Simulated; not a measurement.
# Simulated STM of Ir(211), part 3 of 4

Aim: Tersoff-Hamann images and vacuum spectra of Ir(211).

Plane-wave DFT, PBE-D3(BJ), built-in PAW (the session's first sound run).

So far, work function, upper face (eV): step 2 (relaxing the slab) 5.28.

### Step 3. Band densities for the images (continued)

Level of this step: plane-wave DFT, PBE-D3(BJ), built-in PAW; Tersoff-Hamann images.

Band density in the cb plane at fractional x = 0.000, with atoms of Ir within 0.2 Å of it.

Ten steps, logarithmic in the rise over the least value, from '0' (0.00 Å⁻³) to '9' (0.63 Å⁻³), each cell a mean:
```
01234443323678885322221368889753100000000000
01123332223467774211221246777542100000000000
00122333233334442101233334554321100000000000
00112345666531221113566643222221110000000000
00012358888741122224777753112222210000000000
00012468989852233224788763223332211000000000
00012468889852233214688864233333221000000000
00012357877641122113577753122223321100000000
00001234544421122222344431012334432100000000
00000122222221134555311221025777753210000000
00000011222222247776421232148998864210000000
00000011223332257777532233148999975310000000
00001111223321246777632232137999975310000000
00011222222221136776521222125778864210000000
00112333211233334444310123333455653210000000
00123443322466653222210245665444432100000000
01234444333688774112221368887653221000000000
01234444334788875222321479988753210000000000
```
Columns run along c (16.0 Å, from fractional 0.23 to 0.86 of the cell), rows up along b (6.7 Å). Atoms in or near the plane, at fractional coordinates: Ir at (0.36, 0.67), Ir at (0.42, 0.00), Ir at (0.48, 0.33), Ir at (0.54, 0.67), Ir at (0.61, 0.00), Ir at (0.66, 0.34).

By hand: a state at energy E under a flat barrier decays with κ = 0.512 √(barrier in eV) Å⁻¹. For the window at +0.1 V the mean barrier is 5.28 − (+0.05) = 5.23 eV, so κ = 1.17 Å⁻¹ for states at the zone centre; the fit gives 1.21 Å⁻¹. It is larger, as for states with momentum along the surface, which decay faster.

Over the biases and setpoints the corrugation runs from 0.86 to 1.3 Å.

### Step 4. Another functional: hamiltonian.xc = "lda"

This step: plane-wave DFT, LDA, built-in PAW; Tersoff-Hamann images, but for the change named below.

The geometry is kept and the functional is LDA; other changes against the main runs: but for the change named below files and no dispersion term, which doesn't act on the electrons.

input.yaml reads:

```yaml
crystal:
  lattice:
    - [2.71529004, 0.0, 0.0]
    - [0.0, 6.6510751, 0.0]
    - [0.0, 0.0, 25.6222038946]
  atoms:
    - { symbol: Ir, position: [0.5, 0.0, 0.3317435157] }
    - { symbol: Ir, position: [0.0, 0.66666667, 0.3623356038] }
    - { symbol: Ir, position: [0.5, 0.33333333, 0.3929276918] }
    - { symbol: Ir, position: [0.0, 0.0, 0.4235197799] }
    - { symbol: Ir, position: [0.5, 0.6621602719, 0.4536686751] }
    - { symbol: Ir, position: [0.0, 0.3289991364, 0.4843520939] }
    - { symbol: Ir, position: [0.5, -0.00043648, 0.5151358673] }
    - { symbol: Ir, position: [0.0, 0.668121397, 0.5435693725] }
    - { symbol: Ir, position: [0.5, 0.3291112517, 0.5747933119] }
    - { symbol: Ir, position: [0.0, -0.003784866, 0.6096071779] }
    - { symbol: Ir, position: [0.5, 0.6650615944, 0.6344654177] }
    - { symbol: Ir, position: [0.0, 0.3414816946, 0.6626750796] }
kpoints:
  mp_grid: { grid: [22, 10, 1] }
hamiltonian:
  xc: lda
scf:
  occupations: { method: fermi_dirac, width: 0.05 }
  convergence: { dr2_threshold: 1.0e-09 }
  n_extra_bands: 25
efield:
  axis: 3
  dipole_correction: true
  ramp_position: 0.97
  ramp_width: 0.06
output:
  band_densities: [{ e_range: [-0.5, 0] }, { e_range: [0, 0.5] }]
  write_potential: true
  write_density: true
  volumetric_format: npy
```

Run with:

```
$ dft run input.yaml --threads 4 --pin off --max-ram 6144MiB --backend cpu --events-out ev --progress --plain --runs-dir out
```

Numbers of over 12 decimals in the logs are rounded to 6 here.

The program printed:

```text
[...]
Crystal: 12 atoms, lattice volume = 462.727 Å³
Basis set: ecut = 420 eV, 9099 PW (Γ)
Bands: 127, of which v1, the nominal top of the filled ones, is band 102 counted from 1 (101 counted from 0)
Symmetry: 2 space group operations
[...]
k-points: 72 of 220 (time reversal used)
[...]
SCF iter   1: F=—  HF=-139952.948256 eV  |F-HF|=—  |Δ(HF+E_count)|=         —  Δρ=8.59e-3  dr2=2.54e0  ethr=1.77e-3  p=-0.009 e·Å  D=-3.59e-3 V/Å  ΔV_dip=0.09 eV  dr2_dipole=2.36e-1  V_vac-E_F(+/−)=5.33/5.24 eV  ⟨swp⟩=8.0  Hψ=39131  notcnv=0  defer=427
[...]
SCF iter  11: F=-139952.882685 eV  HF=-139952.882685 eV  |F-HF|=9.31e-10  |Δ(HF+E_count)|=   5.91e-9  Δρ=2.28e-7  dr2=5.03e-10  ethr=1.00e-12  p=-0.002 e·Å  D=-6.77e-4 V/Å  ΔV_dip=0.02 eV  dr2_dipole=2.85e-12  V_vac-E_F(+/−)=5.64/5.62 eV  ⟨swp⟩=15.6  Hψ=33060  notcnv=0
SCF 1 converged in 11 iterations: F = -139952.882685 eV  dr2 = 5.03e-10
[...]
SCF converged after 11 iterations
Free energy (F): -139952.882685 eV
[...]
Internal energy: -139952.769392 eV  (E = F + TS)
E sigma→0 (E₀):  -139952.826039 eV
Entropy (-TS):   -0.113293 eV (-9.441 meV/atom)
Fermi energy:    5.729042 eV
Dipole field:    D = -0.000675 V/Å  (p = -0.001726 e·Å, saw-weighted, corrected)
Work function:   Φ+ = 5.6375 eV   Φ− = 5.6202 eV
[...]
--- Band table (eV; the first three rows and the last of 72) ---
  k-point 0: bands = [... 98 lower, 4.9217, 5.0148, 5.1182, 5.3344, 5.4075, 5.7115, 5.7291, 5.9781, ... 21 higher]
  k-point 1: bands = [... 98 lower, 5.0013, 5.0265, 5.1573, 5.3968, 5.4120, 5.6721, 5.7846, 5.9996, ... 21 higher]
  k-point 2: bands = [... 98 lower, 5.0589, 5.1003, 5.2326, 5.3567, 5.5510, 5.6331, 5.6521, 5.9408, ... 21 higher]
  k-point 71: bands = [... 98 lower, 6.0235, 6.0641, 6.4804, 6.5056, 6.6069, 6.6923, 6.8671, 6.9105, ... 21 higher]
--- Band densities, each state counted as filled ---
  window                                       electrons  max residual (eV)  cut levels
  e_range: [-0.5, 0]                            7.000000             4.5e-6           0
  e_range: [0, 0.5]                             7.236364             3.6e-4           0
```

Wall time 2.5 min (4 threads of AMD EPYC 7R13 (Zen 3), shared host); peak memory 4.4 GiB; 9.7 min of CPU time.

Numbers from this step:

```
energy at zero smearing   : -139952.8260 eV
work function, upper face : 5.637 eV
dipole along the normal   : -0.001726 e·Å
decay constant at -0.5 V  : 1.316 Å⁻¹
decay constant at +0.5 V  : 1.278 Å⁻¹
```

Tip height over the top atom over a1 and a2. Constant current at the density 3.799e-04 e/Å^3, sample bias +0.5 V.

Ten even steps from '0' (1.60 Å) to '9' (2.90 Å):
```
11111110000000111111
00000000000000000000
00000001111111000000
00011111222221111100
11112222223222222111
12222233333333322222
22223333333333333222
33333334444444333333
44444444444444444444
55555555555555555555
77776666666666666777
88887777777777777888
99988888888888888899
99999998888888999999
99999999999999999999
99999999999999999999
99999999999999999999
99999888888888889999
88888888777778888888
77777776666666777777
66655555555555555566
44444333333333334444
22222211111111122222
```
Columns: a1 from 0 to 0.95; rows upwards: a2 from 0 to 0.978.

The work function comes to 5.64 eV, +0.36 eV from the first level.

### Step 5. Another functional: hamiltonian.xc = "rpbe"

This step: plane-wave DFT, RPBE, built-in PAW; Tersoff-Hamann images, but for the change named below.

The geometry is kept and the functional is RPBE; other changes against the main runs: but for the change named below files and no dispersion term, which doesn't act on the electrons.

Edit input.yaml of step 4 so:

```diff
@@ -21,3 +21,3 @@
 hamiltonian:
-  xc: lda
+  xc: rpbe
 scf:
```

The program printed:

```text
[...]
Crystal: 12 atoms, lattice volume = 462.727 Å³
Basis set: ecut = 420 eV, 9099 PW (Γ)
Bands: 127, of which v1, the nominal top of the filled ones, is band 102 counted from 1 (101 counted from 0)
Symmetry: 2 space group operations
[...]
k-points: 72 of 220 (time reversal used)
[...]
SCF iter   1: F=—  HF=-143379.392874 eV  |F-HF|=—  |Δ(HF+E_count)|=         —  Δρ=8.93e-3  dr2=2.96e0  ethr=1.77e-3  p=-0.009 e·Å  D=-3.59e-3 V/Å  ΔV_dip=0.09 eV  dr2_dipole=2.46e-1  V_vac-E_F(+/−)=4.92/4.83 eV  ⟨swp⟩=7.6  Hψ=37980  notcnv=0  defer=446
[...]
SCF iter  11: F=-143379.343531 eV  HF=-143379.343531 eV  |F-HF|=5.82e-10  |Δ(HF+E_count)|=   3.46e-9  Δρ=2.29e-7  dr2=4.00e-10  ethr=1.00e-12  p=-0.002 e·Å  D=-6.83e-4 V/Å  ΔV_dip=0.02 eV  dr2_dipole=3.62e-13  V_vac-E_F(+/−)=5.13/5.11 eV  ⟨swp⟩=15.7  Hψ=33197  notcnv=0
SCF 1 converged in 11 iterations: F = -143379.343531 eV  dr2 = 4.00e-10
[...]
SCF converged after 11 iterations
Free energy (F): -143379.343531 eV
[...]
Internal energy: -143379.231020 eV  (E = F + TS)
E sigma→0 (E₀):  -143379.287276 eV
Entropy (-TS):   -0.112511 eV (-9.376 meV/atom)
Fermi energy:    6.211417 eV
Dipole field:    D = -0.000683 V/Å  (p = -0.001746 e·Å, saw-weighted, corrected)
Work function:   Φ+ = 5.1279 eV   Φ− = 5.1104 eV
[...]
--- Band table (eV; the first three rows and the last of 72) ---
  k-point 0: bands = [... 98 lower, 5.4073, 5.4951, 5.6018, 5.8185, 5.8830, 6.1901, 6.2279, 6.4500, ... 21 higher]
  k-point 1: bands = [... 98 lower, 5.4891, 5.5065, 5.6408, 5.8755, 5.8939, 6.1505, 6.2817, 6.4719, ... 21 higher]
  k-point 2: bands = [... 98 lower, 5.5379, 5.5905, 5.7181, 5.8343, 6.0336, 6.1128, 6.1443, 6.4325, ... 21 higher]
  k-point 71: bands = [... 98 lower, 6.5099, 6.5487, 6.9653, 6.9903, 7.0896, 7.1762, 7.3565, 7.3992, ... 21 higher]
--- Band densities, each state counted as filled ---
  window                                       electrons  max residual (eV)  cut levels
  e_range: [-0.5, 0]                            6.909091             4.4e-6           0
  e_range: [0, 0.5]                             7.172727             6.6e-5           0
```

Elapsed: 2.5 min, on 4 threads; peak memory 4.4 GiB; 9.8 min of CPU time.

This step gave:

```
energy at zero smearing   : -143379.2873 eV
work function, upper face : 5.128 eV
dipole along the normal   : -0.001746 e·Å
decay constant at -0.5 V  : 1.248 Å⁻¹
decay constant at +0.5 V  : 1.201 Å⁻¹
```

Tip height over the top atom over a1 and a2. Constant current at the density 4.105e-04 e/Å^3, sample bias +0.5 V.

Ten even steps from '_' (1.56 Å) to '@' (2.92 Å):
```
............__________________..........
________________________________________
______________..............____________
______........::::::::::::::........____
........::::::::::------::::::::::......
..::::::::::------------------::::::::::
::::::------------------------------::::
--------------==============------------
========================================
++++++++++++++++++++++++++++++++++++++++
######******************************####
%%%%%%%%##########################%%%%%%
@@@@@@%%%%%%%%%%%%%%%%%%%%%%%%%%%%%%@@@@
@@@@@@@@@@@@@@%%%%%%%%%%%%%%@@@@@@@@@@@@
@@@@@@@@@@@@@@@@@@@@@@@@@@@@@@@@@@@@@@@@
@@@@@@@@@@@@@@@@@@@@@@@@@@@@@@@@@@@@@@@@
@@@@@@@@@@@@@@@@@@@@@@@@@@@@@@@@@@@@@@@@
@@@@@@@@@@@@%%%%%%%%%%%%%%%%%%@@@@@@@@@@
%%%%%%%%%%%%%%%%%%######%%%%%%%%%%%%%%%%
################**********##############
********++++++++++++++++++++++++++******
============------------------==========
::::::::::......................::::::::
```
Columns: a1 from 0 to 0.95; rows upwards: a2 from 0 to 0.978.

The work function comes to 5.13 eV, -0.15 eV from the first level.

### Step 6. A changed input

This step: plane-wave DFT, PBE-D3(BJ), built-in PAW; Tersoff-Hamann images.

A run with a changed input: it repeats the earlier run that gave the images with kpoints.mp_grid.grid from [22, 10, 1] to [6, 3, 1]; its output block differs too.

Edit input.yaml of step 5 so:

```diff
@@ -19,5 +19,6 @@
 kpoints:
-  mp_grid: { grid: [22, 10, 1] }
+  mp_grid: { grid: [6, 3, 1] }
 hamiltonian:
-  xc: rpbe
+  xc: pbe
+  dispersion: d3bj
 scf:
```

The program printed:

```text
[...]
Crystal: 12 atoms, lattice volume = 462.727 Å³
Basis set: ecut = 420 eV, 9099 PW (Γ)
Bands: 127, of which v1, the nominal top of the filled ones, is band 102 counted from 1 (101 counted from 0)
Symmetry: 2 space group operations
[...]
k-points: 8 of 18 (time reversal used)
[...]
SCF iter   1: F=—  HF=-143223.982475 eV  |F-HF|=—  |Δ(HF+E_count)|=         —  Δρ=8.86e-3  dr2=2.67e0  ethr=1.77e-3  p=-0.009 e·Å  D=-3.59e-3 V/Å  ΔV_dip=0.09 eV  dr2_dipole=2.46e-1  V_vac-E_F(+/−)=5.02/4.93 eV  ⟨swp⟩=7.8  Hψ=4227  notcnv=0  defer=53
[...]
SCF iter  12: F=-143223.928711 eV  HF=-143223.928711 eV  |F-HF|=7.86e-10  |Δ(HF+E_count)|=   2.97e-9  Δρ=2.33e-7  dr2=8.32e-10  ethr=1.00e-12  p=-0.002 e·Å  D=-6.56e-4 V/Å  ΔV_dip=0.02 eV  dr2_dipole=1.39e-10  V_vac-E_F(+/−)=5.29/5.28 eV  ⟨swp⟩=14.2  Hψ=3687  notcnv=0
SCF 1 converged in 12 iterations: F = -143223.928711 eV  dr2 = 8.32e-10
[...]
SCF converged after 12 iterations
Free energy (F): -143223.928711 eV
[...]
Internal energy: -143223.779660 eV  (E = F + TS)
E sigma→0 (E₀):  -143223.854185 eV
Entropy (-TS):   -0.149050 eV (-12.421 meV/atom)
Fermi energy:    6.063132 eV
Dipole field:    D = -0.000666 V/Å  (p = -0.001703 e·Å, saw-weighted, corrected)
Work function:   Φ+ = 5.2925 eV   Φ− = 5.2754 eV
[...]
--- Band table (eV; the first three rows and the last of 8) ---
  k-point 0: bands = [... 98 lower, 5.2771, 5.3835, 5.4678, 5.7113, 5.7676, 6.0738, 6.0874, 6.3362, ... 21 higher]
  k-point 1: bands = [... 98 lower, 5.4499, 5.5114, 5.5967, 5.6761, 5.8443, 5.9249, 6.0966, 6.1054, ... 21 higher]
  k-point 2: bands = [... 98 lower, 5.1999, 5.2432, 5.4476, 5.5370, 5.5587, 5.7377, 6.0570, 6.2561, ... 21 higher]
  k-point 7: bands = [... 98 lower, 6.4353, 6.4407, 6.7239, 6.7667, 7.0111, 7.0280, 7.2734, 7.2787, ... 21 higher]
--- Band densities, each state counted as filled ---
  window                                       electrons  max residual (eV)  cut levels
  e_range: [-0.5, 0]                            6.888889             4.0e-6           0
  e_range: [0, 0.5]                             7.777778             4.4e-5           0
```

The job ended after 22 s (4 threads; peak memory 1.5 GiB; 79 s of CPU time).

| quantity | this run | earlier run | difference |
| --- | --- | --- | --- |
| work function, upper face (eV) | 5.292 | 5.282 | 0.010 |
| dipole along the normal (e·Å) | -0.001703 | -0.001699 | -3.8e-6 |
| decay constant at -0.5 V (Å⁻¹) | 1.300 | 1.272 | 0.027 |
| decay constant at +0.5 V (Å⁻¹) | 1.205 | 1.226 | -0.021 |
| corrugation at +0.5 V, setpoint from 2.5 Å (Å) | 1.339 | 1.321 | 0.018 |

What moves beyond 0.01 in its unit (for the dipole 0.5 % and 5e-5 e·Å, for corrugations under 0.1 Å a tenth of their size): decay constant at -0.5 V (+0.0274 Å⁻¹), decay constant at +0.5 V (-0.0214 Å⁻¹), corrugation at +0.5 V, setpoint from 2.5 Å (+0.0177 Å) and work function, upper face (+0.0103 eV).

The change shows in the results, which are not taken further.

[end of part 3 of 4]

[Logs are printed without paths, hosts, clocks, repeated set-up lines and the standing remarks that a program may print on its own settings, such as how far it seeks lower states.]

[Hosts, paths, dates, database ids (printed as entryN), source tags and the programs' standing remarks are cut or masked in the printed files.]
